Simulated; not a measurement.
**Pd(111) / 6.0 Å vacuum / Pd(111) under bias**

How does Pd(111) / 6.0 Å vacuum / Pd(111) conduct as the bias rises, and where does the voltage fall?

Main program and level: unnamed code; plane-wave DFT, PBE, PAW files; density and current solved under bias between two reservoirs (Landauer), atoms on ideal sites; PAW set soft_1, in the first sound run; inputs show where later runs differ.

### 1. Starting point

The cell holds 22 atoms: 22 Pd. Cell: a = 2.751 Å, b = 2.751 Å, c = 64.916 Å, α = 90.0°, β = 90.0°, γ = 120.0°. It derives from Pd. Regions: left lead, 11 atoms (11 Pd); right lead, 11 atoms (11 Pd). Vacuum lies along c.

### 2. Under bias

The density is solved on a 8×8 mesh with one point along the slab's normal, since vacuum closes the cell; the transmission takes a finer 18×18 mesh, because tunnelling weighs small parts of the zone. The current is taken at 300 K, and the energy step of 0.036 eV resolves that Fermi function; the density is filled with the wider smearing of 0.1 eV, which the coarser mesh needs. The outer part of each lead acts as a reservoir.

o

Input file input.yaml:

```yaml
crystal:
  lattice:
    - [2.7505039575, 0.0, 0.0]
    - [-1.3752519787, 2.3820063004, 0.0]
    - [0.0, 0.0, 64.9155415419]
  atoms:
    - { symbol: Pd, position: [0.0, 0.0, 0.1078324209] }
    - { symbol: Pd, position: [0.3333333333, 0.6666666667, 0.1424277894] }
    - { symbol: Pd, position: [0.6666666667, 0.3333333333, 0.1770231578] }
    - { symbol: Pd, position: [0.0, 0.0, 0.2116185262] }
    - { symbol: Pd, position: [0.3333333333, 0.6666666667, 0.2462138947] }
    - { symbol: Pd, position: [0.6666666667, 0.3333333333, 0.2808092631] }
    - { symbol: Pd, position: [0.0, 0.0, 0.3154046316] }
    - { symbol: Pd, position: [0.3333333333, 0.6666666667, 0.35] }
    - { symbol: Pd, position: [0.6666666667, 0.3333333333, 0.3845953684] }
    - { symbol: Pd, position: [0.0, 0.0, 0.4191907369] }
    - { symbol: Pd, position: [0.3333333333, 0.6666666667, 0.4537861053] }
    - { symbol: Pd, position: [0.0, 0.0, 0.5462138947] }
    - { symbol: Pd, position: [0.3333333333, 0.6666666667, 0.5808092631] }
    - { symbol: Pd, position: [0.6666666667, 0.3333333333, 0.6154046316] }
    - { symbol: Pd, position: [0.0, 0.0, 0.65] }
    - { symbol: Pd, position: [0.3333333333, 0.6666666667, 0.6845953684] }
    - { symbol: Pd, position: [0.6666666667, 0.3333333333, 0.7191907369] }
    - { symbol: Pd, position: [0.0, 0.0, 0.7537861053] }
    - { symbol: Pd, position: [0.3333333333, 0.6666666667, 0.7883814738] }
    - { symbol: Pd, position: [0.6666666667, 0.3333333333, 0.8229768422] }
    - { symbol: Pd, position: [0.0, 0.0, 0.8575722106] }
    - { symbol: Pd, position: [0.3333333333, 0.6666666667, 0.8921675791] }
kpoints:
  mp_grid: { grid: [8, 8, 1] }
hamiltonian:
  xc: pbe
  pseudopotentials: { kind: paw, paw: { folder: soft_1 } }
scf:
  occupations: { method: fermi_dirac, width: 0.1 }
  max_iter: 80
output:
  current_voltage:
    leads: [[4, 5], [15, 16]]
    bias: [0.3, 0.6, 1.0, 1.5, 2.0]
    kmesh: [18, 18]
    de: 0.036
    electrode_ends: [10, 11]
  write_potential: true
  write_density: true
  volumetric_format: npy
  elf: true
```

The run is started by

```bash
$ dft run input.yaml --threads 4 --pin off --max-ram 15360MiB --backend cpu --events-out ev --progress --plain --runs-dir out
```

Numbers of over 12 decimals in the logs are rounded to 6 here.

Log:

```text
Engine: dft, aarch64-unknown-linux-gnu
Pseudopotentials: kind: paw
Pseudopotential: Pd, paw, valence charge 18, recommended cutoff 420 eV (normal), soft_1/Pd.paw
Functional definition: PBE
  parameter kappa = 0.804
  parameter beta = 0.066725
  exchange = pbe_x(kappa = kappa, mu = beta*pi^2/3)
  correlation = pbe_c(beta = beta)
Crystal: 22 atoms, lattice volume = 425.308 Å³
Basis set: ecut = 420 eV, 8311 PW (Γ)
Bands: 238, of which v1, the nominal top of the filled ones, is band 198 counted from 1 (197 counted from 0)
Symmetry: 12 space group operations
Space group: P-3m1 (ITA 164), of the structure as read, at distance tolerance 7.5e-5 Å
k-points: 10 of 64
Non-local potential: Pd, projectors of the file, l = 0: 2, l = 1: 2, l = 2: 2, l = 3: 1
PAW form: soft (Blöchl's): semilocal exchange-correlation on the pseudo side does not see the compensation charge
PAW one-centre angular grid: Pd, 590 points (default); XC on 64 Gauss nodes
Initial density: superposition of atomic densities (neutral atoms: chi_scale 0, normalization atom)
Initial wavefunctions: pseudopotential atomic-orbital guess
Functional: x = pbe(κ = 0.804, μ = 0.219515), c = pbe(β = 0.066725)
SCF iter   1: F=—  HF=-153422.446800 eV  |F-HF|=—  |Δ(HF+E_count)|=         —  Δρ=1.38e-1  dr2=1.22e2  ethr=3.10e-3  ⟨swp⟩=5.4  Hψ=9157  notcnv=0  defer=110
preconditioner: auto → LDOS  [metal: Δε(μ)=0.014 eV  Ē_g=7.560 eV  σ=0.100 eV  W_gap=0.04  n_scr=120 (ndim 8)  ℏωp=26.7 eV  f_vac=0.226  D(μ)=46.67/eV (n_scr^D=542)  β→1.0]
SCF iter   2: F=—  HF=-153427.799811 eV  |F-HF|=—  |Δ(HF+E_count)|=    5.35e0  Δρ=1.62e-1  dr2=9.81e1  ethr=3.10e-3  ⟨swp⟩=3.0  Hψ=6198  notcnv=0  defer=181
SCF iter   3: F=—  HF=-153402.086397 eV  |F-HF|=—  |Δ(HF+E_count)|=    2.57e1  Δρ=1.29e-2  dr2=8.97e-1  ethr=3.10e-3  ⟨swp⟩=2.1  Hψ=4924  notcnv=0  defer=232
SCF iter   4: F=—  HF=-153402.085414 eV  |F-HF|=—  |Δ(HF+E_count)|=   9.83e-4  Δρ=5.32e-3  dr2=4.54e-1  ethr=2.26e-4  ⟨swp⟩=2.8  Hψ=4289  notcnv=0  defer=220
SCF iter   5: F=—  HF=-153402.031858 eV  |F-HF|=—  |Δ(HF+E_count)|=   5.36e-2  Δρ=1.76e-3  dr2=4.10e-2  ethr=1.15e-4  ⟨swp⟩=2.0  Hψ=3252  notcnv=0  defer=220
SCF iter   6: F=—  HF=-153402.037592 eV  |F-HF|=—  |Δ(HF+E_count)|=   5.73e-3  Δρ=9.23e-4  dr2=7.71e-3  ethr=1.04e-5  ⟨swp⟩=2.0  Hψ=3199  notcnv=0  defer=220
SCF iter   7: F=—  HF=-153402.036439 eV  |F-HF|=—  |Δ(HF+E_count)|=   1.15e-3  Δρ=3.50e-4  dr2=1.78e-3  ethr=1.95e-6  ⟨swp⟩=2.0  Hψ=3258  notcnv=0  defer=220
SCF iter   8: F=—  HF=-153402.036483 eV  |F-HF|=—  |Δ(HF+E_count)|=   4.39e-5  Δρ=1.59e-4  dr2=3.66e-4  ethr=4.49e-7  ⟨swp⟩=2.0  Hψ=3244  notcnv=0  defer=220
SCF iter   9: F=—  HF=-153402.036473 eV  |F-HF|=—  |Δ(HF+E_count)|=   9.74e-6  Δρ=7.12e-5  dr2=1.60e-4  ethr=9.25e-8  ⟨swp⟩=1.4  Hψ=2165  notcnv=0  defer=220
SCF iter  10: F=—  HF=-153402.036490 eV  |F-HF|=—  |Δ(HF+E_count)|=   1.74e-5  Δρ=2.58e-5  dr2=8.30e-6  ethr=4.05e-8  ⟨swp⟩=1.3  Hψ=2280  notcnv=0  defer=220
SCF iter  11: F=—  HF=-153402.036703 eV  |F-HF|=—  |Δ(HF+E_count)|=   2.13e-4  Δρ=1.44e-5  dr2=2.22e-6  ethr=2.10e-9  ⟨swp⟩=2.1  Hψ=3385  notcnv=0  defer=220
SCF iter  12: F=—  HF=-153402.036703 eV  |F-HF|=—  |Δ(HF+E_count)|=   1.08e-7  Δρ=7.97e-6  dr2=5.68e-7  ethr=5.60e-10  ⟨swp⟩=2.0  Hψ=3223  notcnv=0  defer=220
SCF iter  13: F=—  HF=-153402.036703 eV  |F-HF|=—  |Δ(HF+E_count)|=   5.28e-8  Δρ=2.91e-6  dr2=1.96e-7  ethr=1.43e-10  ⟨swp⟩=2.2  Hψ=3194  notcnv=0  defer=220
SCF iter  14: F=-153402.036703 eV  HF=-153402.036703 eV  |F-HF|=1.33e-8  |Δ(HF+E_count)|=   1.46e-9  Δρ=1.22e-6  dr2=1.47e-8  ethr=2.53e-11  ⟨swp⟩=12.5  Hψ=7850  notcnv=0
SCF 1 converged in 14 iterations: F = -153402.036703 eV  dr2 = 1.47e-8
  greatest PAW one-centre occupation: 0.999 electrons in one spin orbital (limit 2), on the Pd atom at site 16 (counted from 0), in its partial waves of l = 0
bias +0 V, iteration  1: dr2 1.83e-1 eV, mean Fermi level 13.8007 eV
bias +0 V, iteration  2: dr2 4.11e-3 eV, mean Fermi level 13.7988 eV
bias +0 V, iteration  3: dr2 2.54e-3 eV, mean Fermi level 13.8011 eV
bias +0 V, iteration  4: dr2 2.47e-4 eV, mean Fermi level 13.8002 eV
bias +0 V, iteration  5: dr2 5.60e-5 eV, mean Fermi level 13.8004 eV
bias +0 V, iteration  6: dr2 6.01e-6 eV, mean Fermi level 13.8005 eV
bias +0 V, iteration  7: dr2 1.06e-6 eV, mean Fermi level 13.8005 eV
bias +0 V, iteration  8: dr2 2.50e-7 eV, mean Fermi level 13.8005 eV
bias +0 V, iteration  9: dr2 3.93e-8 eV, mean Fermi level 13.8005 eV
bias +0.3 V, iteration  1: dr2 1.01e3 eV, mean Fermi level 13.8173 eV
bias +0.3 V, iteration  2: dr2 1.54e2 eV, mean Fermi level 13.7973 eV
bias +0.3 V, iteration  3: dr2 7.96e-1 eV, mean Fermi level 13.8055 eV
bias +0.3 V, iteration  4: dr2 4.92e-2 eV, mean Fermi level 13.8013 eV
bias +0.3 V, iteration  5: dr2 5.41e-4 eV, mean Fermi level 13.8009 eV
bias +0.3 V, iteration  6: dr2 3.68e-4 eV, mean Fermi level 13.8008 eV
bias +0.3 V, iteration  7: dr2 4.16e-6 eV, mean Fermi level 13.8009 eV
bias +0.3 V, iteration  8: dr2 1.63e-6 eV, mean Fermi level 13.8008 eV
bias +0.3 V, iteration  9: dr2 2.02e-7 eV, mean Fermi level 13.8008 eV
bias +0.3 V, iteration 10: dr2 2.97e-8 eV, mean Fermi level 13.8008 eV
bias +0.6 V, iteration  1: dr2 2.42e-5 eV, mean Fermi level 13.8012 eV
bias +0.6 V, iteration  2: dr2 3.71e-6 eV, mean Fermi level 13.8009 eV
bias +0.6 V, iteration  3: dr2 5.84e-6 eV, mean Fermi level 13.8008 eV
bias +0.6 V, iteration  4: dr2 3.86e-7 eV, mean Fermi level 13.8007 eV
bias +0.6 V, iteration  5: dr2 4.21e-8 eV, mean Fermi level 13.8007 eV
bias +1 V, iteration  1: dr2 1.08e-3 eV, mean Fermi level 13.8009 eV
bias +1 V, iteration  2: dr2 1.06e-2 eV, mean Fermi level 13.7998 eV
bias +1 V, iteration  3: dr2 2.61e-2 eV, mean Fermi level 13.7999 eV
bias +1 V, iteration  4: dr2 7.41e-4 eV, mean Fermi level 13.7998 eV
bias +1 V, iteration  5: dr2 8.79e-5 eV, mean Fermi level 13.7998 eV
bias +1 V, iteration  6: dr2 1.13e-4 eV, mean Fermi level 13.7997 eV
bias +1 V, iteration  7: dr2 5.04e-6 eV, mean Fermi level 13.7996 eV
bias +1 V, iteration  8: dr2 3.01e-6 eV, mean Fermi level 13.7996 eV
bias +1 V, iteration  9: dr2 2.31e-6 eV, mean Fermi level 13.7996 eV
bias +1 V, iteration 10: dr2 3.15e-7 eV, mean Fermi level 13.7996 eV
bias +1 V, iteration 11: dr2 1.65e-7 eV, mean Fermi level 13.7996 eV
bias +1 V, iteration 12: dr2 1.27e-7 eV, mean Fermi level 13.7996 eV
bias +1 V, iteration 13: dr2 6.57e-8 eV, mean Fermi level 13.7996 eV
bias +1.5 V, iteration  1: dr2 4.35e-3 eV, mean Fermi level 13.7991 eV
bias +1.5 V, iteration  2: dr2 8.93e-4 eV, mean Fermi level 13.7988 eV
bias +1.5 V, iteration  3: dr2 1.82e-2 eV, mean Fermi level 13.7982 eV
[...]
bias +2 V, iteration  5: dr2 1.01e-4 eV, mean Fermi level 13.7971 eV
bias +2 V, iteration  6: dr2 3.40e-5 eV, mean Fermi level 13.7971 eV
bias +2 V, iteration  7: dr2 5.93e-5 eV, mean Fermi level 13.7970 eV
bias +2 V, iteration  8: dr2 3.03e-5 eV, mean Fermi level 13.7969 eV
bias +2 V, iteration  9: dr2 2.28e-6 eV, mean Fermi level 13.7971 eV
bias +2 V, iteration 10: dr2 2.14e-6 eV, mean Fermi level 13.7971 eV
bias +2 V, iteration 11: dr2 1.38e-6 eV, mean Fermi level 13.7971 eV
bias +2 V, iteration 12: dr2 9.99e-7 eV, mean Fermi level 13.7971 eV
bias +2 V, iteration 13: dr2 6.38e-7 eV, mean Fermi level 13.7971 eV
bias +2 V, iteration 14: dr2 4.99e-7 eV, mean Fermi level 13.7971 eV
bias +2 V, iteration 15: dr2 1.82e-7 eV, mean Fermi level 13.7971 eV
bias +2 V, iteration 16: dr2 5.02e-8 eV, mean Fermi level 13.7971 eV
transmission: 131 of 1295 steps passed
transmission: 259 of 1295 steps passed
[...]
transmission: 1332 of 1332 steps passed
WARN: The output density's exchange-correlation potential varies sharply where the density is thin. Do not read a vacuum level from v_tot or v_xc, or from such a field of the output density. On a cell that repeats whose density bears no net charge and no dipole along the vacuum's axis use v_es (v_loc + v_h of the components); under efield.dipole_correction with no amplitude use v_es + v_field, which holds any externa [...]
SCF converged after 14 iterations
Free energy (F): -153402.036703 eV
Harris-Foulkes:  -153402.036703 eV  (|F-HF|=1.33e-8)
Internal energy: -153400.658715 eV  (E = F + TS)
E sigma→0 (E₀):  -153401.347709 eV
Entropy (-TS):   -1.377988 eV (-62.636 meV/atom)
Fermi energy:    13.797621 eV
--- Per-component energies (eV) ---
  E_band       = -5374.872295
  E_kinetic    = 9874.929538
  E_local      = -647980.051782  (includes V_loc(G=0)·N_el)
  E_nonlocal   = 8157.056640
  E_hartree    = 318907.451641
  E_xc         = -3047.331913
  E_vxc        = -3853.718057  (∫ρ·V_xc dr)
  E_paw        = -83840.325566  (= ΣΔE_a)
  E_vpaw       = -9388.024144  (= ΣTr[D̂ρ^β])
  E_aug_tail   = 0.005305  (compensation charges beyond the density's cutoff)
  E_ewald      = 244527.607422
  E_smearing   = -1.377988  (= −TS)
  E_closure    = 0.000000  (closes the sum)
  Σ components = -153402.036703   (vs F -153402.036703, Δ=0.00e0)
--- Band table (eV; the first three rows and the last of 10) ---
  k-point 0: bands = [... 194 lower, 13.0520, 13.0520, 13.0520, 13.0520, 13.1259, 13.1683, 13.2937, 13.2937, ... 36 higher]
  k-point 1: bands = [... 194 lower, 12.8448, 12.8664, 12.8664, 12.8679, 13.0739, 13.0739, 13.1502, 13.1734, ... 36 higher]
  k-point 2: bands = [... 194 lower, 13.0026, 13.0026, 13.1262, 13.1262, 13.2541, 13.2682, 13.3353, 13.3353, ... 36 higher]
  k-point 9: bands = [... 194 lower, 13.7366, 13.7366, 13.7505, 13.7506, 18.6173, 18.6173, 18.6748, 18.6749, ... 36 higher]
--- Current–voltage curve ---
  leads      : [4, 5] from 7.00 to 29.46 and [15, 16] from 35.46 to 57.92 Å, reservoirs outside 21.29 and 43.62
  electrodes : end at 29.46 and 35.46 Å
  density    : 285 bands, filled at a thermal energy of 1.000e-1 eV; current at 300 K
  bias (V)   current (A)   every other point   every other energy   edges, levels   drop (V)   electrons moved   misfit (meV)   iterations
        +0      0.0000e0            0.0000e0             0.0000e0        0.0000e0     +0.000            0.00e0           25.3   9
      +0.3     1.3499e-7           1.2596e-7            1.3505e-7      2.3775e-10     +0.299           3.49e-3           25.7   10
      +0.6     2.9868e-7           2.6467e-7            2.9852e-7      9.3872e-11     +0.599           6.97e-3           26.0   5
        +1     5.4368e-7           5.1773e-7            5.4397e-7      4.3135e-10     +0.997           1.14e-2           26.3   13
      +1.5     8.7735e-7           7.8730e-7            8.7937e-7      2.2780e-10     +1.494           1.65e-2           26.7   20
        +2     1.1230e-6           1.0761e-6            1.1195e-6       3.3311e-9     +1.993           2.22e-2           27.0   16
  At 0 V the conductance is 4.1355e-7 S, 6.3122e12 S/m².
```

The job ended after 19 min (4 threads of Arm Neoverse V2, shared host; peak memory 3.9 GiB; 64 min of CPU time).

Reading the cycles: dr2 is the Hartree energy of the density residual (eV), the measure of convergence; HF is the Harris–Foulkes estimate of the energy, which meets the free energy F at convergence.

Numbers from this step:

```
free energy                 : -153402.0367 eV
energy at zero smearing     : -153401.3477 eV
Fermi energy                : 13.80 eV
conductance at 0 V          : 6.31e12 S/m²
conductance at 0 V per cell : 0.005338 G₀
current at 0.3 V            : 1.35e-7 A
voltage drop at 0.3 V       : 0.2993 V
current at 0.6 V            : 2.99e-7 A
voltage drop at 0.6 V       : 0.5986 V
current at 1 V              : 5.44e-7 A
voltage drop at 1 V         : 0.9969 V
current at 1.5 V            : 8.77e-7 A
voltage drop at 1.5 V       : 1.494 V
current at 2 V              : 1.12e-6 A
voltage drop at 2 V         : 1.993 V
cell area                   : 6.552 Å²
```

Cell area 6.552 Å². Table of current through one cell, I by bias:

```
bias (V)  current through one cell, I (μA)
   0.000                                 0
   0.300                             0.135
   0.600                             0.299
   1.000                             0.544
   1.500                             0.877
   2.000                              1.12
```

Curves for up to five of the biases; the window between the two Fermi levels is ±V/2. The transmission per spin, zone mean by energy, zero at the mean Fermi level; read off at these points:

```
energy (eV)      0 V    0.3 V    0.6 V    1.5 V      2 V
      -1.26        -        -        -        -  0.00182
      -1.15        -        -        -        -  0.00212
      -1.04        -        -        -  0.00346  0.00194
      -0.97        -        -        -  0.00428  0.00154
      -0.86        -        -        -  0.00360  0.00214
      -0.76        -        -        -  0.00338  0.00322
      -0.65        -        -        -  0.00685  0.00359
      -0.54        -        -  0.00749  0.00441  0.00373
      -0.47        -        -  0.00704  0.00453  0.00505
      -0.36        -  0.00764  0.00545  0.00510  0.00633
      -0.25  0.00716  0.00717  0.00522  0.00860  0.00519
      -0.14  0.00643  0.00610  0.00760  0.00770  0.00583
      -0.04  0.00530  0.00585  0.00646  0.00754  0.00949
       0.00  0.00528  0.00580  0.00636  0.00750  0.00987
       0.04  0.00531  0.00593  0.00632  0.00718  0.00937
       0.14  0.00554  0.00560  0.00632  0.00647  0.00957
       0.25  0.00591  0.00595  0.00619   0.0107  0.00933
       0.36        -  0.00645  0.00657  0.00978  0.00851
       0.47        -        -  0.00715  0.00936   0.0128
       0.54        -        -  0.00760  0.00969   0.0128
       0.65        -        -        -  0.00908  0.00848
       0.76        -        -        -  0.00965  0.00926
       0.86        -        -        -  0.00789  0.00982
       0.97        -        -        -  0.00874  0.00973
       1.04        -        -        -  0.00943   0.0104
       1.15        -        -        -        -   0.0120
       1.26        -        -        -        -   0.0142
```

The open channels of the leads at 0 V, zone mean by energy, zero at the Fermi level:

```
energy (eV)  channels left  channels right
     -0.288           1.98            1.98
     -0.252           2.13            2.13
     -0.216           2.02            2.02
     -0.180           1.94            1.94
     -0.144           1.83            1.83
     -0.108           1.85            1.85
     -0.072           1.59            1.59
     -0.036           1.43            1.43
      0.000           1.30            1.30
      0.036           1.02            1.02
      0.072           1.04            1.04
      0.108          0.910           0.910
      0.144          0.910           0.910
      0.180          0.781           0.781
      0.216          0.651           0.651
      0.252          0.568           0.568
      0.288          0.485           0.485
```

The Hartree potential energy less that at 0 V, planar mean by z:

```
z (Å)  0.3 V (eV)  0.6 V (eV)  1 V (eV)  1.5 V (eV)  2 V (eV)
  2.5      0.0668       0.135     0.226       0.338     0.454
  5.0       0.134       0.269     0.447       0.670     0.895
  7.5       0.150       0.300     0.498       0.745     0.994
 10.0       0.150       0.300     0.499       0.747     0.997
 12.5       0.150       0.300     0.499       0.746     0.996
 15.0       0.150       0.300     0.499       0.746     0.995
 17.5       0.150       0.299     0.497       0.744     0.992
 20.0       0.150       0.299     0.497       0.744     0.992
 22.5       0.150       0.300     0.499       0.746     0.995
 25.0       0.150       0.300     0.499       0.746     0.995
 27.5       0.150       0.300     0.499       0.746     0.995
 30.0       0.151       0.302     0.501       0.747     0.995
 32.5    -0.00281    -0.00334   0.00771      0.0326    0.0387
 35.0      -0.150      -0.301    -0.501      -0.746    -0.996
 37.5      -0.150      -0.300    -0.500      -0.751     -1.00
 40.0      -0.150      -0.299    -0.500      -0.751     -1.00
 42.5      -0.149      -0.299    -0.499      -0.751     -1.00
 45.0      -0.149      -0.299    -0.500      -0.751     -1.00
 47.5      -0.149      -0.299    -0.500      -0.751     -1.00
 50.0      -0.149      -0.299    -0.500      -0.751     -1.00
 52.5      -0.150      -0.299    -0.500      -0.751     -1.00
 55.0      -0.150      -0.300    -0.501      -0.752     -1.00
 57.5      -0.149      -0.299    -0.500      -0.751     -1.00
 60.0      -0.134      -0.267    -0.444      -0.667    -0.890
 62.5     -0.0691      -0.136    -0.224      -0.336    -0.448
```

ELF in the ca plane at fractional y = 0.667, with atoms of Pd within 0.2 Å of it. It is the smooth field of the valence electrons, not physical close to the nuclei.

Ten even steps from '0' (0.00) to '9' (0.44), each cell a mean:
```
86445887544444445788544788644444443210000000
86445887544444445888544788644444443210000000
75444675445777544676544576544677643210000000
44334444447989744444433444446999963210000000
44333444459757854444333444447965984210000000
44333444459757854444333444447965984210000000
44334444448989844444433444446988963210000000
65444665445787544566444566544688743210000000
```
Columns run along c (16.0 Å, from fractional 0.72 to 0.97 of the cell), rows up along a (2.8 Å). Atoms in or near the plane, at fractional coordinates: Pd at (0.79, 0.33), Pd at (0.89, 0.33).

Valence density in the ca plane at fractional y = 0.667, with atoms of Pd within 0.2 Å of it. It is the smooth field of the valence electrons, not physical close to the nuclei.

Ten steps, logarithmic in the rise over the least value, from '0' (0 e/Å³) to '9' (14 e/Å³), each cell a mean:
```
54223554222222222455322455321222210000000000
54223554222222222455322455321222210000000000
43222343223454322344222344322355320000000000
22112222224787422222211222223688631000000000
21111122236999632221111122124899841000000000
21111222236999632221111122224899841000000000
22112222225787522222211222223688631000000000
43222343223454322343222344322355421000000000
```
Columns run along c (16.0 Å, from fractional 0.72 to 0.97 of the cell), rows up along a (2.8 Å). Atoms in or near the plane, at fractional coordinates: Pd at (0.79, 0.33), Pd at (0.89, 0.33).

(Continued in part 2 of 2.)

[Logs are printed without paths, hosts, clocks, repeated set-up lines and the standing remarks that a program may print on its own settings, such as how far it seeks lower states.]

[Hosts, paths, dates, database ids (printed as entryN), source tags and the programs' standing remarks are cut or masked in the printed files.]
